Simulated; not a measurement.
# Changing one interface of CoSi2/GaP/CoSi2, part 5 of 7

Aim: how does a layer inserted at one face change the conductance of CoSi2/GaP/CoSi2? Both electrodes are CoSi2 fluorite(111) turned by 180 degrees (type B); the barrier is GaP zinc blende(111) (whole bilayers). In the first transport cell, after relaxation, the nearest pair of electrode and barrier is Si–P at 2.30 Å, along the normal, at the lower face and Si–Ga at 2.51 Å, along the normal, at the upper one. Added layers are forced onto the same net, whatever their own spacing. All share a net of side 3.843 Å, which strains the lower electrode by +1.4 % and the barrier by -1.4 %, against typed lattice constants near PBE's. The first steps treat the bulk electrodes alone.

PBE DFT, plane waves, PAW files (the session's first sound run).

So far, transmission at the Fermi level (a spin, zone mean): step 4 (transmission over a wide range of energy, inserted clean, atomic planes in the …) 0.0423; step 5 (conductance, inserted clean, atomic planes in the barrier 6) 0.0458. Also channels of the lower lead: step 4 1.27; step 5 1.37.

### Step 7. The open system: T(E), inserted 1 monolayer of Zn at the left face, gap between the electrodes 13.68 Å

This step: PBE DFT, plane waves, PAW files; ballistic transmission by layer matching between semi-infinite leads.

System of this step: CoSi2/1 monolayer of Zn/GaP/CoSi2. The cell holds 59 atoms: 18 Co, 34 Si, 1 Zn, 3 P and 3 Ga. Cell: a = 3.843 Å, b = 3.843 Å, c = 78.045 Å, α = 90.0°, β = 90.0°, γ = 120.0°. Regions: left electrode, 26 atoms (9 Co and 17 Si); barrier, 7 atoms (1 Zn, 3 P and 3 Ga); right electrode, 26 atoms (17 Si and 9 Co). Vacuum lies along c.

A wide window again for the changed junction, to set beside the clean one.

Contents of input.yaml:

```yaml
crystal:
  lattice:
    - [3.843, 0.0, 0.0]
    - [-1.9215, 3.3281356267, 0.0]
    - [0.0, 0.0, 78.0445740907]
  atoms:
    - { symbol: Co, position: [0.33333333, 0.66666667, 0.0896923339] }
    - { symbol: Si, position: [0.0, 0.0, 0.0992371628] }
    - { symbol: Si, position: [0.33333333, 0.66666667, 0.1194082371] }
    - { symbol: Co, position: [0.0, 0.0, 0.1289530659] }
    - { symbol: Si, position: [0.66666667, 0.33333333, 0.1384978948] }
    - { symbol: Si, position: [0.0, 0.0, 0.1586689691] }
    - { symbol: Co, position: [0.66666667, 0.33333333, 0.168213798] }
    - { symbol: Si, position: [0.33333333, 0.66666667, 0.1777586268] }
    - { symbol: Si, position: [0.66666667, 0.33333333, 0.1979297011] }
    - { symbol: Co, position: [0.33333333, 0.66666667, 0.20747453] }
    - { symbol: Si, position: [0.0, 0.0, 0.2170193588] }
    - { symbol: Si, position: [0.33333333, 0.66666667, 0.2371904332] }
    - { symbol: Co, position: [0.0, 0.0, 0.246735262] }
    - { symbol: Si, position: [0.66666667, 0.33333333, 0.2562800909] }
    - { symbol: Si, position: [0.0, 0.0, 0.2764511652] }
    - { symbol: Co, position: [0.66666667, 0.33333333, 0.285995994] }
    - { symbol: Si, position: [0.33333333, 0.66666667, 0.2955408229] }
    - { symbol: Si, position: [0.66666667, 0.33333333, 0.3157118972] }
    - { symbol: Co, position: [0.33333333, 0.66666667, 0.3252567261] }
    - { symbol: Si, position: [0.0, 0.0, 0.3348015549] }
    - { symbol: Si, position: [0.33333333, 0.66666667, 0.3549726292] }
    - { symbol: Co, position: [0.0, 0.0, 0.3645174581] }
    - { symbol: Si, position: [0.66666667, 0.33333333, 0.3740622869] }
    - { symbol: Si, position: [0.0, 0.0, 0.3942333613] }
    - { symbol: Co, position: [0.66666667, 0.33333333, 0.4037781901] }
    - { symbol: Si, position: [0.33333333, 0.66666667, 0.4125238286] }
    - { symbol: Zn, position: [0.66666667, 0.33333333, 0.4337994353] }
    - { symbol: P, position: [0.66666667, 0.33333333, 0.4631134857] }
    - { symbol: Ga, position: [0.0, 0.0, 0.4735799162] }
    - { symbol: P, position: [0.0, 0.0, 0.5041107295] }
    - { symbol: Ga, position: [0.33333333, 0.66666667, 0.5145330454] }
    - { symbol: P, position: [0.33333333, 0.66666667, 0.545101276] }
    - { symbol: Ga, position: [0.66666667, 0.33333333, 0.5556474471] }
    - { symbol: Si, position: [0.66666667, 0.33333333, 0.5877971763] }
    - { symbol: Co, position: [0.33333333, 0.66666667, 0.5962218099] }
    - { symbol: Si, position: [0.0, 0.0, 0.6057666387] }
    - { symbol: Si, position: [0.33333333, 0.66666667, 0.6259377131] }
    - { symbol: Co, position: [0.0, 0.0, 0.6354825419] }
    - { symbol: Si, position: [0.66666667, 0.33333333, 0.6450273708] }
    - { symbol: Si, position: [0.0, 0.0, 0.6651984451] }
    - { symbol: Co, position: [0.66666667, 0.33333333, 0.6747432739] }
    - { symbol: Si, position: [0.33333333, 0.66666667, 0.6842881028] }
    - { symbol: Si, position: [0.66666667, 0.33333333, 0.7044591771] }
    - { symbol: Co, position: [0.33333333, 0.66666667, 0.714004006] }
    - { symbol: Si, position: [0.0, 0.0, 0.7235488348] }
    - { symbol: Si, position: [0.33333333, 0.66666667, 0.7437199091] }
    - { symbol: Co, position: [0.0, 0.0, 0.753264738] }
    - { symbol: Si, position: [0.66666667, 0.33333333, 0.7628095668] }
    - { symbol: Si, position: [0.0, 0.0, 0.7829806412] }
    - { symbol: Co, position: [0.66666667, 0.33333333, 0.79252547] }
    - { symbol: Si, position: [0.33333333, 0.66666667, 0.8020702989] }
    - { symbol: Si, position: [0.66666667, 0.33333333, 0.8222413732] }
    - { symbol: Co, position: [0.33333333, 0.66666667, 0.831786202] }
    - { symbol: Si, position: [0.0, 0.0, 0.8413310309] }
    - { symbol: Si, position: [0.33333333, 0.66666667, 0.8615021052] }
    - { symbol: Co, position: [0.0, 0.0, 0.8710469341] }
    - { symbol: Si, position: [0.66666667, 0.33333333, 0.8805917629] }
    - { symbol: Si, position: [0.0, 0.0, 0.9007628372] }
    - { symbol: Co, position: [0.66666667, 0.33333333, 0.9103076661] }
kpoints:
  mp_grid: { grid: [8, 8, 1] }
scf:
  occupations: { method: fermi_dirac, width: 0.1 }
  max_iter: 150
hamiltonian:
  xc: pbe
output:
  transmission:
    kmesh: [12, 12]
    e_range: [-4, 2]
    de: 0.1
    leads: [[11, 14], [45, 48]]
  dos: { projected: true, e_range: [-6, 5], de: 0.05 }
  write_potential: true
  write_density: true
  volumetric_format: npy
  elf: true
```

Launch:

```sh
$ dft run input.yaml --threads 8 --pin off --max-ram 24576MiB --backend cpu --events-out ev --progress --plain --runs-dir out
```

Numbers of over 12 decimals in the logs are rounded to 6 here.

The log of the run:

```text
[...]
Crystal: 59 atoms, lattice volume = 998.192 Å³
Basis set: ecut = 420 eV, 19425 PW (Γ)
Bands: 313, of which v1, the nominal top of the filled ones, is band 254 counted from 1 (253 counted from 0)
Symmetry: 6 space group operations
[...]
k-points: 10 of 64 (time reversal used)
[...]
SCF iter   1: F=—  HF=-130845.199697 eV  |F-HF|=—  |Δ(HF+E_count)|=         —  Δρ=1.01e-2  dr2=5.61e1  ethr=1.77e-3  ⟨swp⟩=8.3  Hψ=14972  notcnv=0  defer=104
[...]
SCF iter  13: F=-130845.052850 eV  HF=-130845.052850 eV  |F-HF|=8.79e-9  |Δ(HF+E_count)|=   5.70e-9  Δρ=6.79e-7  dr2=1.48e-8  ethr=1.97e-11  ⟨swp⟩=2.4  Hψ=5830  notcnv=0
SCF 1 converged in 13 iterations: F = -130845.052850 eV  dr2 = 1.48e-8
[...]
transmission: 148 of 1444 steps passed
transmission: 300 of 1444 steps passed
[...]
transmission: 1444 of 1444 steps passed
[...]
SCF converged after 13 iterations
Free energy (F): -130845.052850 eV
[...]
Internal energy: -130844.273696 eV  (E = F + TS)
E sigma→0 (E₀):  -130844.663273 eV
Entropy (-TS):   -0.779154 eV (-13.206 meV/atom)
Fermi energy:    8.866485 eV
[...]
--- Band table (eV; the first three rows and the last of 10) ---
  k-point 0: bands = [... 250 lower, 10.2778, 10.2778, 10.5077, 10.6197, 10.6500, 10.6750, 10.7175, 10.7175, ... 55 higher]
  k-point 1: bands = [... 250 lower, 9.9588, 9.9809, 10.0797, 10.1521, 10.1844, 10.2318, 10.2945, 10.3288, ... 55 higher]
  k-point 2: bands = [... 250 lower, 9.2149, 9.2676, 9.2751, 9.2996, 9.6088, 9.6189, 9.6360, 9.6390, ... 55 higher]
  k-point 9: bands = [... 250 lower, 8.3014, 8.3268, 8.3619, 8.3816, 8.3936, 8.3989, 8.4093, 8.4249, ... 55 higher]
--- Transmission ---
  basis      : 109 plane waves across, 76 finite elements along
  points     : 19, standing for a mesh of 12 x 12
[...]
channels       : 1.270833e0 a spin
[...]
slowest decay  : 0.1038 /Å at (0.4167, 0.0833)
[...]
channels       : 1.270833e0 a spin
[...]
slowest decay  : 0.1046 /Å at (0.4167, 0.0833)
  junction   : crystal 0 to crystal 1, 20.79 to 57.26 Å
    transmission   : 1.701496e-2 a spin
[...]
```

Run time: 7.8 min. Hardware: 8 threads of Arm Neoverse N1, shared host; peak memory 11 GiB.

Numbers from this step:

| Property | Result |
| --- | --- |
| free energy | -130845.0528 eV |
| Fermi energy | 8.866 eV |
| transmission at the Fermi level (a spin, zone mean) | 0.01701 |
| channels of the lower lead | 1.271 |
| channels of the upper lead | 1.271 |
| potential step in the lower lead | 3.3 meV |
| potential step in the upper lead | 3.1 meV |

One spin. Table of transmission, zone mean by energy, zero at the Fermi level:

energy (eV), transmission, zone mean and a bar:
```
    -4.00      0.247 ###################
    -3.80      0.309 ########################
    -3.70      0.305 ########################
    -3.60      0.361 #############################
    -3.50      0.355 ############################
    -3.40      0.242 ###################
    -3.20      0.182 ##############
    -3.00      0.197 ###############
    -2.90      0.301 ########################
    -2.70      0.138 ##########
    -2.50      0.319 #########################
    -2.40      0.283 ######################
    -2.20      0.199 ###############
    -2.10      0.172 #############
    -1.90      0.358 ############################
    -1.70      0.255 ####################
    -1.60      0.377 ##############################
    -1.40      0.138 ##########
    -1.20      0.177 ##############
    -1.10      0.152 ############
    -0.90      0.083 ######
    -0.80      0.086 ######
    -0.60      0.028 #
    -0.40      0.025 #
    -0.30      0.022 #
    -0.10      0.017 
     0.00      0.017 
     0.10      0.016 
     0.20      0.014 
     0.40      0.016 
     0.50      0.016 
     0.70      0.018 #
     0.90      0.012 
     1.00      0.014 
     1.20      0.050 ###
     1.40      0.046 ###
     1.50      0.012 
     1.70      0.055 ####
     1.80      0.075 #####
     2.00      0.091 #######
```

One spin. The open channels, zone mean by energy, zero at the Fermi level:

```csv
energy (eV),lower lead,upper lead
-4.00,2.5,2.5
-3.80,2.16,2.16
-3.60,2.22,2.22
-3.40,1.52,1.52
-3.20,1.48,1.48
-3.00,1.52,1.52
-2.80,1.52,1.52
-2.60,1.19,1.19
-2.30,1.35,1.35
-2.10,1.42,1.42
-1.90,1.43,1.43
-1.70,1.75,1.75
-1.50,1.74,1.74
-1.30,1.49,1.49
-1.10,1.67,1.67
-0.90,1.63,1.63
-0.70,1.80,1.80
-0.50,1.79,1.79
-0.30,1.62,1.62
-0.10,1.35,1.35
0.00,1.27,1.27
0.10,1.27,1.27
0.30,1.06,1.06
0.60,0.903,0.903
0.80,0.681,0.681
1.00,0.597,0.597
1.20,0.597,0.597
1.40,0.514,0.514
1.60,0.882,0.882
1.80,0.924,0.924
2.00,1.26,1.26
```

Transmission over k1 and k2. At 0.0000 eV from the Fermi level.

Values, 12 rows by 12 columns:
```
0.000 0.103 0.013 0.002 0.002 0.013 0.103 0.000 0.000 0.000 0.000 0.000
0.041 0.013 0.002 0.008 0.001 0.008 0.002 0.013 0.041 0.000 0.000 0.000
0.004 0.002 0.008 0.016 0.023 0.023 0.016 0.008 0.002 0.004 0.000 0.000
0.041 0.002 0.001 0.023 0.035 0.029 0.035 0.023 0.001 0.002 0.041 0.000
0.000 0.013 0.008 0.023 0.029 0.033 0.033 0.029 0.023 0.008 0.013 0.000
0.000 0.103 0.002 0.016 0.035 0.033 0.065 0.033 0.035 0.016 0.002 0.103
0.000 0.000 0.013 0.008 0.023 0.029 0.033 0.033 0.029 0.023 0.008 0.013
0.041 0.000 0.041 0.002 0.001 0.023 0.035 0.029 0.035 0.023 0.001 0.002
0.004 0.000 0.000 0.004 0.002 0.008 0.016 0.023 0.023 0.016 0.008 0.002
0.041 0.000 0.000 0.000 0.041 0.013 0.002 0.008 0.001 0.008 0.002 0.013
0.000 0.000 0.000 0.000 0.000 0.000 0.103 0.013 0.002 0.002 0.013 0.103
0.000 0.000 0.041 0.004 0.041 0.000 0.000 0.000 0.041 0.004 0.041 0.000
```
Columns: k1 (b1) from -0.5 to 0.417; rows upwards: k2 (b2) from -0.5 to 0.417.

Open channels of the lower lead over k1 and k2. At 0.0000 eV from the Fermi level.

Ten even steps from '0' (0.00) to '9' (3.00):
```
033333300000
336636633000
336666663300
333699963330
036699996630
036699999663
003669999663
303336999633
300336666663
300033663663
000000333333
003330003330
```
Columns: k1 (b1) from -0.5 to 0.417; rows upwards: k2 (b2) from -0.5 to 0.417.

Projected DOS an atom over height of the atomic layer and energy from the Fermi level. Layers: Co Si Si Co Si Si Co Si Si Co Si Si Co Si Si Co Si Si Co Si Si Co Si Si Co Si Zn P Ga P Ga P Ga Si Co Si Si Co Si Si Co Si Si Co Si Si Co Si Si Co Si Si Co Si Si Co Si Si Co; projections on atoms miss part of the total, and the computed bands can run out at the top of the range; a column is the mean of 4 neighbouring layers, the last of those left over.

Values in states/eV, 22 rows by 15 columns, each cell a mean:
```
0.22 0.26 0.24 0.22 0.25 0.27 0.18 0.38 0.29 0.24 0.21 0.23 0.26 0.23 0.23
0.35 0.43 0.40 0.37 0.39 0.39 0.26 0.49 0.46 0.36 0.33 0.40 0.40 0.37 0.35
0.29 0.46 0.55 0.55 0.54 0.54 0.34 0.45 0.61 0.59 0.58 0.58 0.55 0.45 0.28
0.38 0.38 0.33 0.33 0.36 0.43 0.39 0.56 0.38 0.31 0.33 0.32 0.33 0.37 0.40
0.44 0.35 0.28 0.23 0.25 0.28 0.33 0.71 0.42 0.28 0.24 0.27 0.31 0.34 0.48
0.63 0.52 0.59 0.61 0.60 0.55 0.37 0.48 0.48 0.58 0.60 0.59 0.55 0.53 0.65
0.42 0.38 0.36 0.39 0.36 0.40 0.27 0.15 0.21 0.35 0.39 0.35 0.37 0.40 0.41
0.35 0.13 0.12 0.13 0.12 0.13 0.12 0.05 0.13 0.15 0.14 0.12 0.12 0.15 0.41
0.35 0.15 0.15 0.17 0.15 0.16 0.15 0.04 0.21 0.19 0.16 0.16 0.15 0.16 0.39
0.46 0.24 0.25 0.29 0.25 0.23 0.25 0.06 0.38 0.29 0.27 0.26 0.25 0.28 0.50
1.02 0.49 0.46 0.58 0.47 0.41 0.47 0.07 0.52 0.40 0.58 0.45 0.46 0.57 1.14
1.88 0.68 0.74 1.05 0.78 0.76 0.55 0.20 0.85 0.62 1.06 0.74 0.74 0.94 2.03
2.03 0.88 0.85 1.49 0.82 0.89 0.73 0.52 1.21 0.83 1.50 0.84 0.84 1.64 1.59
1.60 1.29 1.27 2.35 1.31 1.30 1.55 0.66 1.11 1.32 2.35 1.29 1.28 2.24 0.81
0.83 0.60 0.61 0.97 0.57 0.61 1.04 0.69 0.68 0.68 0.95 0.60 0.62 0.99 0.52
0.91 0.55 0.53 0.74 0.52 0.47 0.75 0.67 0.57 0.52 0.73 0.54 0.51 0.82 0.76
0.73 0.56 0.59 0.73 0.62 0.59 0.69 0.71 0.59 0.59 0.72 0.59 0.59 0.72 0.60
0.75 0.94 0.96 1.09 0.94 0.97 0.73 0.51 0.68 0.93 1.09 0.95 0.96 1.06 0.55
0.36 0.56 0.55 0.57 0.55 0.54 0.45 0.17 0.40 0.60 0.57 0.55 0.56 0.56 0.31
0.24 0.38 0.39 0.36 0.37 0.36 0.34 0.16 0.29 0.38 0.36 0.39 0.38 0.36 0.23
0.19 0.28 0.26 0.23 0.26 0.28 0.28 0.19 0.23 0.29 0.24 0.26 0.26 0.26 0.18
0.18 0.28 0.27 0.25 0.26 0.28 0.28 0.35 0.23 0.28 0.24 0.27 0.27 0.25 0.17
```
Columns: height of the atomic layer (Å) from 8.53 to 70.0 (not evenly spaced); rows upwards: energy from the Fermi level (eV) from -6 to 5.

ELF in the ca plane at fractional y = 0.333, with atoms of Si and Co and Zn and P and Ga within 0.2 Å of it. It is the smooth field of the valence electrons, not physical close to the nuclei.

Ten even steps from '0' (0.00) to '9' (0.94), each cell a mean:
```
76542223456765543222343211235788864111344431
66421001366545642342232111248866885100011110
24310001343325742896222000148710475200000000
24310001243325743896222000149700375200000000
56420001366435642353232100148855885100011100
76532123467765543222343212236788874101234321
44554445554544445555554321123466643113567642
33566666543333345666554311000123322234788643
33566666543333335666554311000123222235788653
44555455544443345555554321112356542223577643
```
Columns run along c (16.0 Å, from fractional 0.32 to 0.53 of the cell), rows up along a (3.8 Å). Atoms in or near the plane, at fractional coordinates: Si at (0.37, 0.67), Co at (0.40, 0.67), Zn at (0.43, 0.67), P at (0.46, 0.67).

Electrostatic potential energy in the ca plane at fractional y = 0.333, with atoms of Si and Co and Zn and P and Ga within 0.2 Å of it. With pseudopotentials it is smooth inside the atoms' cores, unlike the true potential.

Ten even steps from '0' (-47 eV) to '9' (12 eV), each cell a mean:
```
88889998889998889999888999999999999999988889
63358974247986446886325899999999999999865568
20027840005873124783001699999999999999755557
20027840005873114773001699999999999999755557
52258973137985346886214899999999999999865568
87789998789998778998878999999999999999987789
99999999999999999999999999999999999999999999
99999988988999999999999899999988899999999999
89999888988999999999999899999888899999999999
99999999999999999999999999999999999999999999
```
Columns run along c (16.0 Å, from fractional 0.37 to 0.57 of the cell; values clipped at the 3rd and 97th percentile), rows up along a (3.8 Å). Atoms in or near the plane, at fractional coordinates: Si at (0.37, 0.67), Co at (0.40, 0.67), Zn at (0.43, 0.67), P at (0.46, 0.67), Ga at (0.56, 0.67).

Valence density in the ca plane at fractional y = 0.333, with atoms of Si and Co and Zn and P and Ga within 0.2 Å of it. It is the smooth field of the valence electrons, not physical close to the nuclei.

Ten steps, logarithmic in the rise over the least value, from '0' (0 e/Å³) to '9' (33 e/Å³), each cell a mean:
```
00000000000011110000111110000011111111112111
00000000000012431111111110000001111111245421
00000000000026983111100110000001100112489731
00000000000026983111100110000001100112489731
00000000000013542111111110000001111111256421
00000000000011111000111110000011111111122111
00011100000011100000011111101111111001111110
00111110000111000000001111111111110000111110
00111110000111000000001111111111110000111110
00011100000011100000011111111111111001111110
```
Columns run along c (16.0 Å, from fractional 0.49 to 0.69 of the cell), rows up along a (3.8 Å). Atoms in or near the plane, at fractional coordinates: Ga at (0.56, 0.67), Si at (0.59, 0.67), Si at (0.65, 0.67), Co at (0.67, 0.67).

At the Fermi level the transmission is 0.017, as a zone mean for one spin on this coarse mesh. In the worse lead the potential repeats within 3.3 meV, which the program lets pass.

(Continued in part 6 of 7.)

[Logs are printed without paths, hosts, clocks, repeated set-up lines and the standing remarks that a program may print on its own settings, such as how far it seeks lower states.]

[Hosts, paths, dates, database ids (printed as entryN), source tags and the programs' standing remarks are cut or masked in the printed files.]
